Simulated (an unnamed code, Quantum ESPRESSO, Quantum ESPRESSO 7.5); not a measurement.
# STM maps of black phosphorene, 1 layer

Wanted: constant-height and constant-current maps of black phosphorene, 1 layer.

Main program and level: Quantum ESPRESSO 7.5; plane-wave DFT, LDA, GBRV ultrasoft pseudopotentials (geometry and cross-check by the unnamed code with PAW datasets; geometry under PBE).

### Step 1. The structure

The cell holds 4 atoms: 4 P. Its edges and angles: a = 4.620 Å, b = 3.300 Å, c = 18.240 Å, α = 90.0°, β = 90.0°, γ = 90.0°. It derives from P. Vacuum lies along c.

### Step 2. Geometry from the unnamed code

A relaxation in the unnamed code fixes the structure of this slab for the runs on it.

input.yaml reads:

```yaml
crystal:
  lattice:
    - [4.62, 0.0, 0.0]
    - [0.0, 3.3, 0.0]
    - [0.0, 0.0, 18.24]
  atoms:
    - { symbol: P, position: [0.09, 0.0, 0.4385964912] }
    - { symbol: P, position: [0.41, 0.5, 0.4440789474] }
    - { symbol: P, position: [0.91, 0.0, 0.5614035088] }
    - { symbol: P, position: [0.59, 0.5, 0.5559210526] }
kpoints:
  mp_grid: { grid: [8, 8, 1] }
hamiltonian:
  xc: pbe
scf:
  occupations: { method: fermi_dirac, width: 0.05 }
  convergence: { dr2_threshold: 1.0e-08 }
relax:
  f_tol: 0.02
output:
  write_potential: true
  write_density: true
  volumetric_format: npy
```

Started as:

```console
$ dft run input.yaml --threads 2 --pin off --max-ram 4096MiB --backend cpu --events-out ev --progress --plain --runs-dir out
```

Numbers of over 12 decimals in the logs are rounded to 6 here.

Log:

```text
Engine: dft, x86_64-unknown-linux-gnu
Pseudopotentials: kind: paw
Pseudopotential: P, paw, valence charge 5, recommended cutoff 420 eV (normal), P.paw
Functional definition: PBE
  parameter kappa = 0.804
  parameter beta = 0.066725
  exchange = pbe_x(kappa = kappa, mu = beta*pi^2/3)
  correlation = pbe_c(beta = beta)
Crystal: 4 atoms, lattice volume = 278.087 Å³
Basis set: ecut = 420 eV, 5497 PW (Γ), exchange–correlation on 64×48×250 points (8 copies of the dense FFT grid, shifted against one another)
Bands: 14, of which v1, the nominal top of the filled ones, is band 10 counted from 1 (9 counted from 0)
Symmetry: 4 space group operations
Space group: P2/m (ITA 10), of the structure as read, at distance tolerance 6.5e-5 Å
k-points: 25 of 64
Non-local potential: P, projectors of the file, l = 0: 2, l = 1: 2, l = 2: 2
PAW form: soft (Blöchl's): semilocal exchange-correlation on the pseudo side does not see the compensation charge
PAW one-centre angular grid: P, 110 points (default); XC on 64 Gauss nodes
Initial density: superposition of atomic densities (neutral atoms: chi_scale 0, normalization atom), corrected by the library's trained network
Initial wavefunctions: pseudopotential atomic-orbital guess
Functional: x = pbe(κ = 0.804, μ = 0.219515), c = pbe(β = 0.066725)
SCF iter   1: F=—  HF=-3022.553946 eV  |F-HF|=—  |Δ(HF+E_count)|=         —  Δρ=1.46e-3  dr2=9.72e-3  ethr=1.77e-3  ⟨swp⟩=9.8  Hψ=3139  notcnv=0
preconditioner: auto → Resta (q_TF=auto, 1.759 Å⁻¹)  ε∞=2.3  [insulator: Δε(μ)=0.636 eV  Ē_g=8.704 eV  σ=0.050 eV  W_gap=1.00  n_scr=24 (ndim 8)  ℏωp=10.0 eV  f_vac=0.646  D(μ)=0.00/eV (n_scr^D=0)  ε∞_Penn≈2.3  vacuum switching on, ρ_ref=5.5e-3 e/Å³]
SCF iter   2: F=—  HF=-3022.552542 eV  |F-HF|=—  |Δ(HF+E_count)|=   1.40e-3  Δρ=6.14e-4  dr2=8.24e-4  ethr=4.86e-5  ⟨swp⟩=2.6  Hψ=850  notcnv=0
SCF iter   3: F=—  HF=-3022.552629 eV  |F-HF|=—  |Δ(HF+E_count)|=   8.75e-5  Δρ=2.52e-4  dr2=1.50e-4  ethr=4.12e-6  ⟨swp⟩=2.4  Hψ=577  notcnv=0
SCF iter   4: F=—  HF=-3022.552706 eV  |F-HF|=—  |Δ(HF+E_count)|=   7.65e-5  Δρ=4.51e-5  dr2=8.01e-6  ethr=7.51e-7  ⟨swp⟩=2.6  Hψ=587  notcnv=0
SCF iter   5: F=—  HF=-3022.552690 eV  |F-HF|=—  |Δ(HF+E_count)|=   1.52e-5  Δρ=1.65e-5  dr2=1.13e-6  ethr=4.01e-8  ⟨swp⟩=2.6  Hψ=667  notcnv=0
SCF iter   6: F=—  HF=-3022.552691 eV  |F-HF|=—  |Δ(HF+E_count)|=   3.81e-7  Δρ=5.24e-6  dr2=9.31e-8  ethr=5.65e-9  ⟨swp⟩=2.5  Hψ=588  notcnv=0
SCF iter   7: F=-3022.552691 eV  HF=-3022.552691 eV  |F-HF|=2.77e-9  |Δ(HF+E_count)|=   1.02e-7  Δρ=9.28e-7  dr2=2.29e-9  ethr=5.00e-11  ⟨swp⟩=10.6  Hψ=2587  notcnv=0
SCF 1 converged in 7 iterations: F = -3022.552691 eV  dr2 = 2.29e-9
  greatest PAW one-centre occupation: 0.815 electrons in one spin orbital (limit 2), on the P atom at site 2 (counted from 0), in its partial waves of l = 0
relax step   1: F+E_penalty+E_count = -3022.55269088 eV  Δ(F+E_penalty+E_count) = +0.000e0 eV  max|allowed force component| = 1.017e0 eV/Å  Δτ_max = 0.0000 Å  (7 SCF iters, accepted)
Initial density: handed on by an earlier stage of this run
Initial wavefunctions: those handed on with the density
iter 1 solved again at ethr=4.11e-4 eV; its pass at ethr=3.10e-3 eV (dr2=8.21e-2 eV) is discarded
SCF iter   1: F=—  HF=-3022.594358 eV  |F-HF|=—  |Δ(HF+E_count)|=         —  Δρ=5.10e-3  dr2=8.15e-2  ethr=4.11e-4  ⟨swp⟩=1.4  Hψ=2402  notcnv=0
preconditioner: auto → Resta (q_TF=auto, 1.759 Å⁻¹)  ε∞=2.3  [insulator: Δε(μ)=0.725 eV  Ē_g=8.740 eV  σ=0.050 eV  W_gap=1.00  n_scr=24 (ndim 8)  ℏωp=10.0 eV  f_vac=0.643  D(μ)=0.00/eV (n_scr^D=0)  ε∞_Penn≈2.3  vacuum switching on, ρ_ref=5.5e-3 e/Å³]
SCF iter   2: F=—  HF=-3022.570587 eV  |F-HF|=—  |Δ(HF+E_count)|=   2.38e-2  Δρ=2.43e-3  dr2=1.33e-2  ethr=4.07e-4  ⟨swp⟩=3.1  Hψ=647  notcnv=0
SCF iter   3: F=—  HF=-3022.568115 eV  |F-HF|=—  |Δ(HF+E_count)|=   2.47e-3  Δρ=6.28e-4  dr2=1.64e-3  ethr=6.65e-5  ⟨swp⟩=2.8  Hψ=659  notcnv=0
SCF iter   4: F=—  HF=-3022.567881 eV  |F-HF|=—  |Δ(HF+E_count)|=   2.35e-4  Δρ=2.11e-4  dr2=9.74e-5  ethr=8.20e-6  ⟨swp⟩=2.7  Hψ=618  notcnv=0
SCF iter   5: F=—  HF=-3022.567911 eV  |F-HF|=—  |Δ(HF+E_count)|=   2.97e-5  Δρ=3.13e-5  dr2=2.79e-6  ethr=4.87e-7  ⟨swp⟩=2.7  Hψ=614  notcnv=0
SCF iter   6: F=—  HF=-3022.567902 eV  |F-HF|=—  |Δ(HF+E_count)|=   8.40e-6  Δρ=3.96e-6  dr2=6.41e-8  ethr=1.39e-8  ⟨swp⟩=2.2  Hψ=544  notcnv=0
SCF iter   7: F=—  HF=-3022.567902 eV  |F-HF|=—  |Δ(HF+E_count)|=   6.45e-8  Δρ=1.36e-6  dr2=1.40e-8  ethr=5.00e-11  ⟨swp⟩=11.0  Hψ=2729  notcnv=0
SCF iter   8: F=-3022.567902 eV  HF=-3022.567902 eV  |F-HF|=2.41e-10  |Δ(HF+E_count)|=   1.88e-9  Δρ=3.16e-7  dr2=2.73e-10  ethr=5.00e-11  ⟨swp⟩=9.8  Hψ=2394  notcnv=0
SCF 2 converged in 8 iterations: F = -3022.567902 eV  dr2 = 2.73e-10
  greatest PAW one-centre occupation: 0.813 electrons in one spin orbital (limit 2), on the P atom at site 3 (counted from 0), in its partial waves of l = 0
relax step   2: F+E_penalty+E_count = -3022.56790222 eV  Δ(F+E_penalty+E_count) = -1.521e-2 eV  max|allowed force component| = 5.527e-1 eV/Å  Δτ_max = 0.1061 Å  (8 SCF iters, accepted)
SCF iter   1: F=—  HF=-3022.659221 eV  |F-HF|=—  |Δ(HF+E_count)|=         —  Δρ=3.49e-3  dr2=2.93e-2  ethr=1.88e-3  ⟨swp⟩=4.9  Hψ=1555  notcnv=0
preconditioner: auto → Resta (q_TF=auto, 1.759 Å⁻¹)  ε∞=2.3  [insulator: Δε(μ)=0.863 eV  Ē_g=8.758 eV  σ=0.050 eV  W_gap=1.00  n_scr=24 (ndim 8)  ℏωp=10.0 eV  f_vac=0.644  D(μ)=0.00/eV (n_scr^D=0)  ε∞_Penn≈2.3  vacuum switching on, ρ_ref=5.6e-3 e/Å³]
SCF iter   2: F=—  HF=-3022.650613 eV  |F-HF|=—  |Δ(HF+E_count)|=   8.61e-3  Δρ=1.64e-3  dr2=5.44e-3  ethr=1.47e-4  ⟨swp⟩=2.5  Hψ=811  notcnv=0
SCF iter   3: F=—  HF=-3022.649770 eV  |F-HF|=—  |Δ(HF+E_count)|=   8.43e-4  Δρ=2.43e-4  dr2=1.17e-4  ethr=2.72e-5  ⟨swp⟩=2.5  Hψ=598  notcnv=0
SCF iter   4: F=—  HF=-3022.649798 eV  |F-HF|=—  |Δ(HF+E_count)|=   2.78e-5  Δρ=5.15e-5  dr2=1.99e-5  ethr=5.84e-7  ⟨swp⟩=2.5  Hψ=665  notcnv=0
SCF iter   5: F=—  HF=-3022.649781 eV  |F-HF|=—  |Δ(HF+E_count)|=   1.70e-5  Δρ=1.40e-5  dr2=1.02e-6  ethr=9.93e-8  ⟨swp⟩=2.0  Hψ=524  notcnv=0
SCF iter   6: F=—  HF=-3022.649772 eV  |F-HF|=—  |Δ(HF+E_count)|=   8.60e-6  Δρ=5.61e-6  dr2=1.62e-7  ethr=5.12e-9  ⟨swp⟩=2.6  Hψ=650  notcnv=0
SCF iter   7: F=—  HF=-3022.649772 eV  |F-HF|=—  |Δ(HF+E_count)|=   1.73e-8  Δρ=1.84e-6  dr2=1.40e-8  ethr=8.09e-10  ⟨swp⟩=2.5  Hψ=594  notcnv=0
SCF iter   8: F=-3022.649772 eV  HF=-3022.649772 eV  |F-HF|=7.07e-10  |Δ(HF+E_count)|=   5.61e-9  Δρ=4.91e-7  dr2=7.12e-10  ethr=5.00e-11  ⟨swp⟩=9.9  Hψ=2434  notcnv=0
SCF 3 converged in 8 iterations: F = -3022.649772 eV  dr2 = 7.12e-10
  greatest PAW one-centre occupation: 0.810 electrons in one spin orbital (limit 2), on the P atom at site 2 (counted from 0), in its partial waves of l = 0
relax step   3: F+E_penalty+E_count = -3022.64977233 eV  Δ(F+E_penalty+E_count) = -8.187e-2 eV  max|allowed force component| = 1.403e-1 eV/Å  Δτ_max = 0.0710 Å  (8 SCF iters, accepted)
SCF iter   1: F=—  HF=-3022.654944 eV  |F-HF|=—  |Δ(HF+E_count)|=         —  Δρ=9.70e-4  dr2=2.58e-3  ethr=9.87e-5  ⟨swp⟩=4.7  Hψ=1459  notcnv=0
preconditioner: auto → Resta (q_TF=auto, 1.759 Å⁻¹)  ε∞=2.3  [insulator: Δε(μ)=0.889 eV  Ē_g=8.760 eV  σ=0.050 eV  W_gap=1.00  n_scr=24 (ndim 8)  ℏωp=10.0 eV  f_vac=0.644  D(μ)=0.00/eV (n_scr^D=0)  ε∞_Penn≈2.3  vacuum switching on, ρ_ref=5.6e-3 e/Å³]
SCF iter   2: F=—  HF=-3022.654465 eV  |F-HF|=—  |Δ(HF+E_count)|=   4.79e-4  Δρ=3.97e-4  dr2=2.65e-4  ethr=1.29e-5  ⟨swp⟩=2.4  Hψ=776  notcnv=0
SCF iter   3: F=—  HF=-3022.654451 eV  |F-HF|=—  |Δ(HF+E_count)|=   1.38e-5  Δρ=1.83e-4  dr2=4.98e-5  ethr=1.32e-6  ⟨swp⟩=2.4  Hψ=526  notcnv=0
SCF iter   4: F=—  HF=-3022.654442 eV  |F-HF|=—  |Δ(HF+E_count)|=   8.92e-6  Δρ=2.31e-5  dr2=1.23e-6  ethr=2.49e-7  ⟨swp⟩=2.2  Hψ=578  notcnv=0
SCF iter   5: F=—  HF=-3022.654432 eV  |F-HF|=—  |Δ(HF+E_count)|=   1.05e-5  Δρ=2.92e-6  dr2=3.20e-8  ethr=6.14e-9  ⟨swp⟩=2.7  Hψ=635  notcnv=0
SCF iter   6: F=-3022.654432 eV  HF=-3022.654432 eV  |F-HF|=1.76e-9  |Δ(HF+E_count)|=   1.48e-8  Δρ=8.44e-7  dr2=3.93e-9  ethr=5.00e-11  ⟨swp⟩=10.4  Hψ=2546  notcnv=0
SCF 4 converged in 6 iterations: F = -3022.654432 eV  dr2 = 3.93e-9
relax step   4: F+E_penalty+E_count = -3022.65443154 eV  Δ(F+E_penalty+E_count) = -4.659e-3 eV  max|allowed force component| = 8.961e-3 eV/Å  Δτ_max = 0.0198 Å  (6 SCF iters, accepted)
NSCF: frozen V_eff on 25 k-points
the band table was solved once a step of the walk had ended and its energy, with any forces and stress, was formed, with the checks that follow a solve (2813 applications of the Hamiltonian). They found nothing against the state; the energy, forces and stress were not computed again (output.eigenvalues in the input reference)
WARN: The output density's exchange-correlation potential varies sharply where the density is thin. Do not read a vacuum level from v_tot or v_xc, or from such a field of the output density. On a cell that repeats whose density bears no net charge and no dipole along the vacuum's axis use v_es (v_loc + v_h of the components); under efield.dipole_correction with no amplitude use v_es + v_field, which holds any externa [...]
SCF converged after 6 iterations
Free energy (F): -3022.654432 eV
Harris-Foulkes:  -3022.654432 eV  (|F-HF|=1.76e-9)
Internal energy: -3022.654425 eV  (E = F + TS)
E sigma→0 (E₀):  -3022.654428 eV
Entropy (-TS):   -0.000006 eV (-0.002 meV/atom)
Fermi energy:    -1.267428 eV
--- Per-component energies (eV) ---
  E_band       = -156.934966
  E_kinetic    = 278.663048
  E_local      = -4570.381365  (includes V_loc(G=0)·N_el)
  E_nonlocal   = 135.549387
  E_hartree    = 2135.007783
  E_xc         = -244.251704
  E_vxc        = -240.680835  (∫ρ·V_xc dr)
  E_paw        = -2277.296815  (= ΣΔE_a)
  E_vpaw       = -30.099386  (= ΣTr[D̂ρ^β])
  E_aug_tail   = 0.000013  (compensation charges beyond the density's cutoff)
  E_ewald      = 1520.055229
  E_smearing   = -0.000006  (= −TS)
  E_closure    = -0.000000  (closes the sum)
  Σ components = -3022.654432   (vs F -3022.654432, Δ=0.00e0)
--- Forces (eV/Å), atoms counted from 1 ---
  atom   1  P     -0.00403606    -0.00000000     0.00142130
  atom   2  P      0.00896068     0.00000000    -0.00072739
  atom   3  P      0.00403606     0.00000000    -0.00142130
  atom   4  P     -0.00896068    -0.00000000     0.00072739
  max |Σ_I F_I| component: 1.08e-19 eV/Å
--- Band table (eV; the first three rows and the last of 25) ---
  k-point 0: bands = [... 6 lower, -5.0324, -3.4589, -3.3797, -1.7231, -0.8356, -0.0822, 0.9411, 1.5884]
  k-point 1: bands = [... 6 lower, -5.9491, -4.3432, -3.3133, -1.7731, -0.6628, 0.6946, 1.3539, 2.1844]
  k-point 2: bands = [... 6 lower, -5.5752, -4.8190, -3.3184, -2.1359, -0.4470, -0.1744, 1.6457, 1.7793]
  k-point 24: bands = [... 6 lower, -6.2790, -6.2774, -2.8308, -2.8281, 0.6488, 0.6526, 2.0963, 2.0980]
--- Relaxed structure (4 steps of the walk, 4 accepted, 0 SCFs on fresh bases) ---
  F+E_penalty+E_count = -3022.65443154 eV   max|allowed force component| = 8.961e-3 eV/Å
  atoms:
    - { symbol: P, position: [0.088655, 0, 0.442206] }
    - { symbol: P, position: [0.411158, 0.5, 0.442211] }
    - { symbol: P, position: [0.911345, 0, 0.557794] }
    - { symbol: P, position: [0.588842, 0.5, 0.557789] }
```

Elapsed: 6.8 s, on 2 threads of Intel Xeon 6975P-C (Granite Rapids), shared host; peak memory 0.54 GiB.

Relaxation path:

| step | energy less that of the first step (eV) | largest force component (eV/Å) |
| --- | --- | --- |
| 1 | 0.0000 | 1.0166 |
| 2 | -0.0152 | 0.5527 |
| 3 | -0.0971 | 0.1403 |
| 4 | -0.1017 | 0.0090 |

Forces are held to the 4 operations that the run works with; a distortion that breaks them can't arise in this run.

The atoms that moved most (Å):

| atom | dx | dy | dz | length |
| --- | --- | --- | --- | --- |
| P3 | 0.006 | 0.000 | -0.066 | 0.066 |
| P1 | -0.006 | 0.000 | 0.066 | 0.066 |
| P4 | -0.005 | 0.000 | 0.034 | 0.034 |
| P2 | 0.005 | 0.000 | -0.034 | 0.034 |

The relaxed structure:

```cif
data_structure
_symmetry_space_group_name_H-M 'P 1'
_symmetry_Int_Tables_number 1
_cell_length_a 4.6200
_cell_length_b 3.3000
_cell_length_c 18.2400
_cell_angle_alpha 90.000
_cell_angle_beta 90.000
_cell_angle_gamma 90.000
_cell_volume 278.09
loop_
_atom_site_label
_atom_site_type_symbol
_atom_site_fract_x
_atom_site_fract_y
_atom_site_fract_z
_atom_site_occupancy
P1 P 0.08866 0.00000 0.44221 1
P2 P 0.41116 0.50000 0.44221 1
P3 P 0.91134 0.00000 0.55779 1
P4 P 0.58884 0.50000 0.55779 1
```

The relaxation lowers the energy by 25 meV an atom.

Read from the output:

- free energy: -3022.6544 eV
- Fermi energy: -1.267 eV
- gap by band count: 0.8875 eV
- symmetry operations: 4

(Part 1 of 4 ends here.)

[Logs are printed without paths, hosts, clocks, repeated set-up lines and the standing remarks that a program may print on its own settings, such as how far it seeks lower states.]

[Hosts, paths, dates, database ids (printed as entryN), source tags and the programs' standing remarks are cut or masked in the printed files.]

[Maps of the electrostatic potential energy from the unnamed code leave out the sawtooth potential of an applied field or a dipole correction, so their vacuum need not be flat; planar profiles and work functions include it.]
